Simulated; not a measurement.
Entries from a set of simulations; values are calculated unless marked as measured.

## A hypothetical structure for VCuSnAs

The structure is tetragonal, space group P4/nmm (No. 129). Conventional cell: a = 3.902 Å, b = 3.902 Å, c = 8.504 Å, α = 90.00°, β = 90.00°, γ = 90.00°. Sn has 4 Sn at 2.76 Å and 4 V at 2.87 Å and 4 As at 3.35 Å nearest. As has 4 Cu at 2.48 Å and 4 V at 2.83 Å and 4 Sn at 3.35 Å nearest. Nearest to Cu lie 4 As at 2.48 Å and 4 Cu at 2.76 Å and 4 V at 2.90 Å. Nearest to V lie 4 As at 2.83 Å and 4 Sn at 2.87 Å and 4 Cu at 2.90 Å. Farther neighbours are not listed.

- method: DFT, PBEsol, plane-wave PAW, files of the set soft_1, scalar-relativistic, ferromagnetic start, cell and ions relaxed at zero pressure; PAW set soft_1 (and 1 further level or step)
- program: unnamed code
- settings of one run: cutoff 420 eV, 7×7×3 k-mesh, Fermi-Dirac occupations, smearing width 0.05 eV, collinear spin, PAW set soft 1, starting moments 0 0 0 0 0.6 0.6 2 2 μB
- cost: 2 runs, 2.4 min in all on 4 threads of Arm Neoverse V1, shared host (the runs of this entry)
- notes: In doubt: warnings of the run leave room for a lower electronic state, so energies may not be the lowest and differences between runs may mislead. The run is spin-polarised, with a total moment of 2.89 μB a cell (absolute 3.74). The program’s warnings: other magnetic order. Bands cross the Fermi level, so it is a metal or semimetal at this level. The program estimates, without running it, that another magnetic order lies lower than the one relaxed here.
- space group, relaxed: P4/nmm
- conventional cell: a = 3.902, b = 3.902, c = 8.504 Å; α = 90.0°, β = 90.0°, γ = 90.0°
- volume per atom: 16.19 Å³ (guess 16.96)
- total moment: 2.89 μB in the cell of 8 atoms

VCuSnAs relaxes to P4/nmm with a = 3.902, b = 3.902 and c = 8.504 Å. The guessed volume was 5 % too large.

[Hosts, paths, dates, database ids (printed as entryN), source tags and the programs' standing remarks are cut or masked in the printed files.]
